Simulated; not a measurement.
**How fast states decay through NaCuB2S4**

Aim: relax a made-up compound, NaCuB2S4, and see how good a tunnel barrier it would be. It is built by putting Na for part of the Cu in the CuBS2 structure of space group I-42d, with the volume rescaled by atomic radii. The parent structure comes from the Materials Project.

Main program and level: unnamed code; PBEsol DFT, plane waves, PAW files, in the first sound run; inputs show where later runs differ.

This is a report of a sequence of runs, with most program output left out.

The structure was built from a prototype and need not be the compound's stable phase.

## Step 1: The structure

The structure is tetragonal, space group I-4 (No. 82). Conventional cell: a = 5.122 Å, b = 5.122 Å, c = 9.284 Å, α = 90.00°, β = 90.00°, γ = 90.00°. Na has 4 S at 2.32 Å nearest. Nearest to Cu lie 4 S at 2.32 Å. Nearest to B lie 4 S at 2.00 Å. B has 4 S at 2.00 Å nearest. Nearest to S lie 2 B at 2.00 Å and 1 Cu at 2.32 Å and 1 Na at 2.32 Å. It derives from CuBS2. Na for part of the Cu in the CuBS2 structure of space group I-42d. Farther neighbours and most contacts between anions are not listed.

As a file:

```cif
data_structure
_symmetry_space_group_name_H-M 'I-4'
_symmetry_Int_Tables_number 82
_cell_length_a 5.1217
_cell_length_b 5.1217
_cell_length_c 9.2837
_cell_angle_alpha 90.000
_cell_angle_beta 90.000
_cell_angle_gamma 90.000
_cell_volume 243.53
loop_
_atom_site_label
_atom_site_type_symbol
_atom_site_symmetry_multiplicity
_atom_site_Wyckoff_symbol
_atom_site_fract_x
_atom_site_fract_y
_atom_site_fract_z
_atom_site_occupancy
Na1 Na 2 c 0.00000 0.50000 0.25000 1
Cu1 Cu 2 a 0.00000 0.00000 0.00000 1
B1 B 2 b 0.50000 0.50000 0.00000 1
B2 B 2 d 0.50000 0.00000 0.25000 1
S1 S 8 g 0.69709 0.75000 0.12500 1
```

## Step 2: Relaxing the new crystal

The substituted atoms don't fit the parent's cell, so cell and atoms relax together. A small smearing keeps the run stable in case the gap closes on the way.

input.yaml

```yaml
crystal:
  lattice:
    - [-2.5608435582, 2.5608435582, 4.6418443261]
    - [2.5608435582, -2.5608435582, 4.6418443261]
    - [2.5608435582, 2.5608435582, -4.6418443261]
  atoms:
    - { symbol: Na, position: [0.75, 0.25, 0.5] }
    - { symbol: Cu, position: [0.0, 0.0, 0.0] }
    - { symbol: B, position: [0.5, 0.5, 0.0] }
    - { symbol: B, position: [0.25, 0.75, 0.5] }
    - { symbol: S, position: [0.875, 0.82208718, 0.44708718] }
    - { symbol: S, position: [0.17791282, 0.625, 0.05291282] }
    - { symbol: S, position: [0.375, 0.42791282, 0.55291282] }
    - { symbol: S, position: [0.57208718, 0.125, 0.94708718] }
kpoints:
  mp_grid: { grid: [6, 6, 6] }
scf:
  occupations: { method: gaussian, width: 0.03 }
hamiltonian:
  xc: pbesol
output:
  forces: true
  stress: true
relax:
  f_tol: 0.02
  max_steps: 60
  cell: {}
```

The run is started by

```console
dft run input.yaml --threads 2 --pin off --max-ram 4096MiB --backend cpu --events-out ev --progress --plain --runs-dir out
```

Elapsed: 63 s, on 2 threads of Arm Neoverse V2, shared host; peak memory 0.45 GiB; 2.1 min of CPU time.

Step by step:

| step | energy less that of the first step (eV) | largest force component (eV/Å) | pressure (GPa) | volume (Å³) |
| --- | --- | --- | --- | --- |
| 1 | 0.0000 | 1.6316 | -0.48 | 121.76 |
| 2 | -0.6909 | 0.7686 | -0.09 | 120.93 |
| 3 | -0.8854 | 0.1735 | 1.36 | 119.22 |
| 4 | -0.9192 | 0.0422 | 0.23 | 120.21 |
| 5 | -0.9215 | 0.0134 | -0.01 | 120.36 |
| 6 | -0.9216 | 0.0188 | 0.05 | 120.16 |
| 7 | -0.9216 | 0.0007 | 0.00 | 120.29 |
| 8* | -0.9241 | 0.0009 | 0.03 | 120.29 |
| 9 | -0.9242 | 0.0002 | 0.00 | 120.29 |
| 10* | -0.9242 | 0.0002 | 0.00 | 120.29 |

Relaxation steps marked * repeat the geometry before them on a plane-wave basis chosen anew for their cell, so energy and pressure can jump there.

Forces are held to the 4 operations that the run works with; a distortion that breaks them can't arise in this run.

| conventional cell, symmetrised | before | after | change |
| --- | --- | --- | --- |
| a (Å) | 5.122 | 5.399 | +5.4 % |
| b (Å) | 5.122 | 5.399 | +5.4 % |
| c (Å) | 9.284 | 8.253 | -11.1 % |
| volume (Å³/atom) | 15.22 | 15.04 | -1.2 % |

The atoms that moved most (Å, as changes of fractional coordinates times the final cell):

| atom | dx | dy | dz | length |
| --- | --- | --- | --- | --- |
| S5 | -0.135 | 0.086 | -0.073 | 0.176 |
| S8 | -0.086 | -0.135 | 0.073 | 0.176 |
| S7 | 0.135 | -0.086 | -0.073 | 0.176 |
| S6 | 0.086 | 0.135 | 0.073 | 0.176 |

Numbers from this step:

```yaml
free_energy: -11913.4921 eV
fermi_energy: 8.455 eV
pressure: -9.84e-4 GPa
```

The largest force component on a free atom ends at 2.4e-4 eV/Å.

## Step 3: The bulk crystal and its band edges

The energy window and the wavevectors of the next steps follow from the band edges, so these are searched first, off the mesh as well.

input.yaml

```yaml
crystal:
  lattice:
    - [-2.6995364363, 2.6995364363, 4.1267290133]
    - [2.6995364363, -2.6995364363, 4.1267290133]
    - [2.6995364363, 2.6995364363, -4.1267290133]
  atoms:
    - { symbol: Na, position: [0.75, 0.25, 0.5] }
    - { symbol: Cu, position: [0.0, 0.0, 0.0] }
    - { symbol: B, position: [0.5, 0.5, 0.0] }
    - { symbol: B, position: [0.25, 0.75, 0.5] }
    - { symbol: S, position: [0.8820496361, 0.7882359074, 0.437937486] }
    - { symbol: S, position: [0.2117640926, 0.6497015786, 0.0938137287] }
    - { symbol: S, position: [0.3502984214, 0.4441121501, 0.562062514] }
    - { symbol: S, position: [0.5558878499, 0.1179503639, 0.9061862713] }
kpoints:
  mp_grid: { grid: [6, 6, 6] }
  band_path: { path: [VBM, CBM], npoints: 30 }
scf:
  occupations: { method: fixed }
hamiltonian:
  xc: pbesol
output:
  eigenvalues: true
  write_potential: true
  write_density: true
  volumetric_format: npy
  elf: true
```

The job ended after 28 s (2 threads; peak memory 0.43 GiB).

This step gave:

- Fermi energy: 7.595 eV
- gap on the k-mesh: 1.718 eV
- gap on path: 1.718 eV, by band count; negative where bands overlap
- direct gap on path: 1.938 eV
- edge places on path: 0, 0.6953 1/A along the path

Electronic bands along the path, in eV, zero at the Fermi level (highest filled level under fixed occupations); v1 is the highest filled band, c1 the lowest empty one:

| point | v4 | v3 | v2 | v1 | c1 | c2 | c3 | c4 |
| --- | --- | --- | --- | --- | --- | --- | --- | --- |
| VBM | -1.41 | -1.24 | -0.88 | 0.00 | 2.93 | 3.67 | 4.15 | 4.33 |
| halfway | -1.37 | -0.99 | -0.94 | -0.31 | 2.53 | 3.14 | 3.80 | 4.09 |
| CBM | -1.25 | -0.65 | -0.65 | -0.22 | 1.72 | 2.45 | 4.10 | 4.10 |

Electrostatic potential energy in the ac plane of the cell as run, not the conventional one, at fractional y = 0.750, with atoms of B and S within 0.2 Å of it. With pseudopotentials it is smooth inside the atoms' cores, unlike the true potential.

Ten even steps from '_' (-33 eV) to '@' (11 eV), each cell a mean:
```
@@%%%%@@@@@@@@@@@@@@@@@@@@@@@@@@
@@@@@@@@@@@@@@@@@@@@@@@@@@@@@@@@
@@@@@@@@@@@@@@@@@@@@@@@@@@@@@@@@
@@@@@@@@@@@@@@@@@@@@@@@@@@@@@@@@
@@@@@@@@@@%%%%@@@@@@@@@@@@@@@@@@
%%@@@@%%**==**%%@@@@@@@@@@@@@@%%
**%%##--____++%%@@@@@@@@@@%%**==
--##==______**@@@@@@@@@@##==..__
--**::____==%%@@@@@@@@%%==....__
**##--::==##%%@@@@@@@@**........
%%%%####****##%%@@@@%%++____..++
@@@@##++::::++%%@@@@%%**--==**%%
@@%%++..__..**%%@@@@%%%%##%%@@@@
@@##::____--##@@@@@@@@@@@@@@@@@@
@@**--..--##@@@@@@@@@@@@@@@@@@@@
%%##++**##@@@@@@@@@@@@@@@@@@@@@@
```
Columns run along a (5.6 Å; values clipped at the 3rd and 97th percentile), rows up along c (5.6 Å). Atoms in or near the plane, at fractional coordinates: B at (0.25, 0.50), S at (0.88, 0.44).

ELF in the ac plane of the cell as run, not the conventional one, at fractional y = 0.750, with atoms of B and S within 0.2 Å of it. It is the smooth field of the valence electrons, not physical close to the nuclei.

Ten even steps from '_' (0.02) to '@' (0.89), each cell a mean:
```
==**##**--..____..__________..::
::----::______......______......
......______::::....______......
....____..::----::..____........
==--....::++++==::______....::--
%%**==--==++++==..______::==**%%
%%%%**==..::==--..____..++%%@@@@
@@@@##::__..==::______==%%@@%%##
@@@@**..::++++--..__..**%%++::++
@@%%++++%%%%##==::__--##**::..##
##++**%%@@@@%%**--..==%%##++**%%
----##@@@@%%%%##--::**%%@@%%##**
..==######%%@@**----**%%%%##==..
--**%%####@@%%++::--==++++--..__
++%%@@@@@@%%++::....::....____..
**%%@@@@%%++::......__________::
```
Columns run along a (5.6 Å), rows up along c (5.6 Å). Atoms in or near the plane, at fractional coordinates: B at (0.25, 0.50), S at (0.88, 0.44).

Valence density in the ac plane of the cell as run, not the conventional one, at fractional y = 0.750, with atoms of B and S within 0.2 Å of it. It is the smooth field of the valence electrons, not physical close to the nuclei.

Ten even steps from '0' (0.0 e/Å³) to '9' (1.2 e/Å³), each cell a mean:
```
2332100000000001
1110000000000011
1000000000000011
0000011110000011
1000122210000011
3212343200000123
6434453100001367
8664243100013799
9764442100026758
7555653100148549
3335764211269886
1247986311368742
0268996211244210
1479984111111000
2589842100000000
2576310000000000
```
Columns run along a (5.6 Å), rows up along c (5.6 Å). Atoms in or near the plane, at fractional coordinates: B at (0.25, 0.50), S at (0.88, 0.44).

The searched edges give 1.72 eV, as on the mesh.

## Step 4: Decaying states in the gap

This step: PBEsol DFT, plane waves, PAW files; complex bands by layer matching along the plane's normal.

The same crystal is laid in a cell whose first two vectors span the (001) plane (indices of the standard conventional cell, whose axes can be ordered otherwise than in the bulk input). At fixed energy and wavevector in the plane the solver finds all kz, real and complex. A few wavevectors are listed, (0, 0), (-0.5, 0) and (0.5, 0) (two of them one point) in units of the plane's reciprocal vectors; the slowest state needn't be among them.

input.yaml

```yaml
crystal:
  lattice:
    - [5.399072873, 0.0, 0.0]
    - [0.0, 5.399072873, 0.0]
    - [2.699536436, 2.699536436, 4.126729013]
  atoms:
    - { symbol: Na, position: [0.75, 0.25, 0.5] }
    - { symbol: Cu, position: [0.0, 0.0, 0.0] }
    - { symbol: B, position: [0.5, 0.5, 0.0] }
    - { symbol: B, position: [0.25, 0.75, 0.5] }
    - { symbol: S, position: [0.5558878499, 0.6497015786, 0.2323480575] }
    - { symbol: S, position: [0.8820496361, 0.4441121501, 0.7676519425] }
    - { symbol: S, position: [0.2117640926, 0.1179503639, 0.2323480575] }
    - { symbol: S, position: [0.3502984214, 0.7882359074, 0.7676519425] }
kpoints:
  mp_grid: { grid: [6, 6, 6] }
scf:
  occupations: { method: fixed }
hamiltonian:
  xc: pbesol
output:
  eigenvalues: true
  transmission:
    leads: [[0, 0]]
    kpoints: [[0.0, 0.0], [-0.5, 0.0], [0.5, 0.0]]
    e_range: [-1.0, 2.72]
    de: 0.06
```

It took 70 s on 2 threads; peak memory 0.92 GiB; 2.3 min of CPU time.

This step gave:

| Item | Value |
| --- | --- |
| level to which the leads are filled | 0.8589 eV from the Fermi level |
| decay constant at the filling level, zone centre | 0.2443 Å⁻¹ |
| decay constant at the filling level, slowest listed point | 0.2443 Å⁻¹ |

K parallel (0, 0); values up to 1.5 1/Å, a degenerate pair printed once or twice; energies at which all values exceed this have no row. The Im kz of the slowest decaying states by energy, zero at the highest filled level on the SCF mesh:

| energy (eV) | decay 1 (Å⁻¹) | decay 2 (Å⁻¹) | decay 3 (Å⁻¹) | decay 4 (Å⁻¹) |
| --- | --- | --- | --- | --- |
| -1.00 | 0.0837 | 0.294 | 0.391 | 0.646 |
| -0.88 | 0.146 | 0.300 | 0.317 | 0.720 |
| -0.70 | 0.112 | 0.250 | 0.328 | 0.616 |
| -0.58 | 0.143 | 0.258 | 0.283 | 0.330 |
| -0.40 | 0.255 | 0.315 | 0.329 | 0.440 |
| -0.28 | 0.299 | 0.327 | 0.331 | 0.445 |
| -0.10 | 0.115 | 0.320 | 0.347 | 0.347 |
| 0.02 | 0.155 | 0.313 | 0.356 | 0.372 |
| 0.20 | 0.193 | 0.301 | 0.365 | 0.403 |
| 0.32 | 0.213 | 0.289 | 0.369 | 0.420 |
| 0.50 | 0.248 | 0.258 | 0.373 | 0.423 |
| 0.62 | 0.252 | 0.374 | 0.416 | 0.454 |
| 0.80 | 0.247 | 0.374 | 0.404 | 0.470 |
| 0.92 | 0.241 | 0.372 | 0.396 | 0.480 |
| 1.10 | 0.229 | 0.369 | 0.381 | 0.492 |
| 1.22 | 0.219 | 0.365 | 0.370 | 0.499 |
| 1.40 | 0.197 | 0.352 | 0.358 | 0.508 |
| 1.52 | 0.152 | 0.202 | 0.339 | 0.353 |
| 1.70 | 0.0445 | 0.201 | 0.316 | 0.342 |
| 1.82 | 0.193 | 0.299 | 0.334 | 0.522 |
| 2.00 | 0.174 | 0.269 | 0.320 | 0.526 |
| 2.12 | 0.155 | 0.246 | 0.309 | 0.527 |
| 2.30 | 0.110 | 0.201 | 0.290 | 0.528 |
| 2.42 | 0.0496 | 0.158 | 0.275 | 0.528 |
| 2.60 | 0.248 | 0.526 | 0.528 | 0.940 |
| 2.72 | 0.0556 | 0.104 | 0.226 | 0.508 |

K parallel (0, 0). Table of Re kz of states that move upwards by energy, zero at the highest filled level on the SCF mesh:

| energy (eV) | channel 1 (Å⁻¹) | channel 2 (Å⁻¹) | channel 3 (Å⁻¹) | channel 4 (Å⁻¹) |
| --- | --- | --- | --- | --- |
| -1.00 | - | - | - | - |
| -0.82 | -0.261 | -0.261 | - | - |
| -0.64 | -0.350 | - | - | - |
| -0.46 | -0.201 | - | - | - |
| -0.28 | -0.0879 | - | - | - |
| -0.04 | - | - | - | - |
| 0.02 | - | - | - | - |
| 0.14 | - | - | - | - |
| 0.32 | - | - | - | - |
| 0.50 | - | - | - | - |
| 0.68 | - | - | - | - |
| 0.86 | - | - | - | - |
| 1.04 | - | - | - | - |
| 1.22 | - | - | - | - |
| 1.40 | - | - | - | - |
| 1.58 | - | - | - | - |
| 1.76 | 0.0692 | - | - | - |
| 2.00 | 0.182 | - | - | - |
| 2.18 | 0.239 | - | - | - |
| 2.36 | 0.291 | - | - | - |
| 2.54 | 0.0939 | 0.347 | - | - |
| 2.72 | 0.171 | - | - | - |

K parallel (-0.5, 0); values up to 1.5 1/Å, a degenerate pair printed once or twice; energies at which all values exceed this have no row. Im kz of the slowest decaying states against energy, zero at the highest filled level on the SCF mesh:

| energy (eV) | decay 1 (Å⁻¹) | decay 2 (Å⁻¹) | decay 3 (Å⁻¹) | decay 4 (Å⁻¹) |
| --- | --- | --- | --- | --- |
| -1.00 | 0.196 | 0.389 | 0.601 | 0.935 |
| -0.82 | 0.157 | 0.259 | 0.403 | 0.851 |
| -0.64 | 0.268 | 0.270 | 0.412 | 0.682 |
| -0.46 | 0.248 | 0.326 | 0.417 | 0.624 |
| -0.28 | 0.187 | 0.361 | 0.421 | 0.598 |
| -0.04 | 0.394 | 0.423 | 0.579 | 1.07 |
| 0.02 | 0.0903 | 0.400 | 0.423 | 0.576 |
| 0.14 | 0.219 | 0.412 | 0.423 | 0.570 |
| 0.32 | 0.304 | 0.421 | 0.427 | 0.562 |
| 0.50 | 0.354 | 0.417 | 0.443 | 0.554 |
| 0.68 | 0.385 | 0.411 | 0.463 | 0.547 |
| 0.86 | 0.401 | 0.404 | 0.489 | 0.539 |
| 1.04 | 0.394 | 0.408 | 0.518 | 0.531 |
| 1.22 | 0.382 | 0.409 | 0.523 | 0.548 |
| 1.40 | 0.368 | 0.407 | 0.514 | 0.575 |
| 1.58 | 0.351 | 0.401 | 0.505 | 0.597 |
| 1.76 | 0.331 | 0.393 | 0.497 | 0.594 |
| 2.00 | 0.297 | 0.378 | 0.489 | 0.531 |
| 2.18 | 0.263 | 0.362 | 0.486 | 0.619 |
| 2.36 | 0.219 | 0.343 | 0.461 | 0.613 |
| 2.54 | 0.151 | 0.318 | 0.436 | 0.604 |
| 2.72 | 0.284 | 0.410 | 0.591 | 1.04 |

K parallel (0.5, 0); values up to 1.5 1/Å, a degenerate pair printed once or twice; energies at which all values exceed this have no row. Table of Im kz of the slowest decaying states by energy, zero at the highest filled level on the SCF mesh:

| energy (eV) | decay 1 (Å⁻¹) | decay 2 (Å⁻¹) | decay 3 (Å⁻¹) | decay 4 (Å⁻¹) |
| --- | --- | --- | --- | --- |
| -1.00 | 0.196 | 0.389 | 0.601 | 0.935 |
| -0.82 | 0.157 | 0.259 | 0.403 | 0.851 |
| -0.64 | 0.268 | 0.270 | 0.412 | 0.682 |
| -0.46 | 0.248 | 0.326 | 0.417 | 0.624 |
| -0.28 | 0.187 | 0.361 | 0.421 | 0.598 |
| -0.04 | 0.394 | 0.423 | 0.579 | 1.07 |
| 0.02 | 0.0903 | 0.400 | 0.423 | 0.576 |
| 0.14 | 0.219 | 0.412 | 0.423 | 0.570 |
| 0.32 | 0.304 | 0.421 | 0.427 | 0.562 |
| 0.50 | 0.354 | 0.417 | 0.443 | 0.554 |
| 0.68 | 0.385 | 0.411 | 0.463 | 0.547 |
| 0.86 | 0.401 | 0.404 | 0.489 | 0.539 |
| 1.04 | 0.394 | 0.408 | 0.518 | 0.531 |
| 1.22 | 0.382 | 0.409 | 0.523 | 0.548 |
| 1.40 | 0.368 | 0.407 | 0.514 | 0.575 |
| 1.58 | 0.351 | 0.401 | 0.505 | 0.597 |
| 1.76 | 0.331 | 0.393 | 0.497 | 0.594 |
| 2.00 | 0.297 | 0.378 | 0.489 | 0.531 |
| 2.18 | 0.263 | 0.362 | 0.486 | 0.619 |
| 2.36 | 0.219 | 0.343 | 0.461 | 0.613 |
| 2.54 | 0.151 | 0.318 | 0.436 | 0.604 |
| 2.72 | 0.284 | 0.410 | 0.591 | 1.04 |

At the listed wavevectors the last open channel is at -0.04 eV and the next at +1.76 eV on the grid. At +0.86 eV, the grid energy nearest the filling level (the middle of the gap on the SCF mesh), the slowest state at the listed wavevectors decays with κ = 0.244 Å⁻¹, its amplitude falling by e over 4.1 Å. Through 1 nm of this crystal that state's transmission falls by exp(−2 × 0.244 Å⁻¹ × 10 Å) = 0.0076.

## Step 5: Band edges at another level

This step: LDA DFT, plane waves, PAW files.

The edges again with LDA, at the same atoms.

input.yaml

```yaml
crystal:
  lattice:
    - [-2.6995364363, 2.6995364363, 4.1267290133]
    - [2.6995364363, -2.6995364363, 4.1267290133]
    - [2.6995364363, 2.6995364363, -4.1267290133]
  atoms:
    - { symbol: Na, position: [0.75, 0.25, 0.5] }
    - { symbol: Cu, position: [0.0, 0.0, 0.0] }
    - { symbol: B, position: [0.5, 0.5, 0.0] }
    - { symbol: B, position: [0.25, 0.75, 0.5] }
    - { symbol: S, position: [0.8820496361, 0.7882359074, 0.437937486] }
    - { symbol: S, position: [0.2117640926, 0.6497015786, 0.0938137287] }
    - { symbol: S, position: [0.3502984214, 0.4441121501, 0.562062514] }
    - { symbol: S, position: [0.5558878499, 0.1179503639, 0.9061862713] }
kpoints:
  mp_grid: { grid: [6, 6, 6] }
  band_path: { path: [VBM, CBM], npoints: 30 }
scf:
  occupations: { method: fixed }
hamiltonian:
  xc: lda
output:
  eigenvalues: true
```

The job ended after 29 s (2 threads; peak memory 0.4 GiB; 57 s of CPU time).

Numbers from this step:

| Property | Result |
| --- | --- |
| free energy | -11804.0272 eV |
| Fermi energy | 7.393 eV |
| gap on the k-mesh | 1.724 eV |
| gap on path | 1.724 eV, by band count; negative where bands overlap |
| direct gap on path | 1.936 eV |

Electronic bands along the path, in eV, zero at the Fermi level (highest filled level under fixed occupations); v1 is the highest filled band, c1 the lowest empty one:

| point | v4 | v3 | v2 | v1 | c1 | c2 | c3 | c4 |
| --- | --- | --- | --- | --- | --- | --- | --- | --- |
| VBM | -1.44 | -1.26 | -0.87 | 0.00 | 2.95 | 3.68 | 4.15 | 4.35 |
| halfway | -1.40 | -0.99 | -0.95 | -0.31 | 2.54 | 3.13 | 3.81 | 4.09 |
| CBM | -1.28 | -0.65 | -0.65 | -0.21 | 1.72 | 2.44 | 4.10 | 4.10 |

The searched edges give 1.72 eV, as on the mesh.

[end of part 1 of 2]

[Logs are printed without paths, hosts, clocks, repeated set-up lines and the standing remarks that a program may print on its own settings, such as how far it seeks lower states.]

[Hosts, paths, dates, database ids (printed as entryN), source tags and the programs' standing remarks are cut or masked in the printed files.]
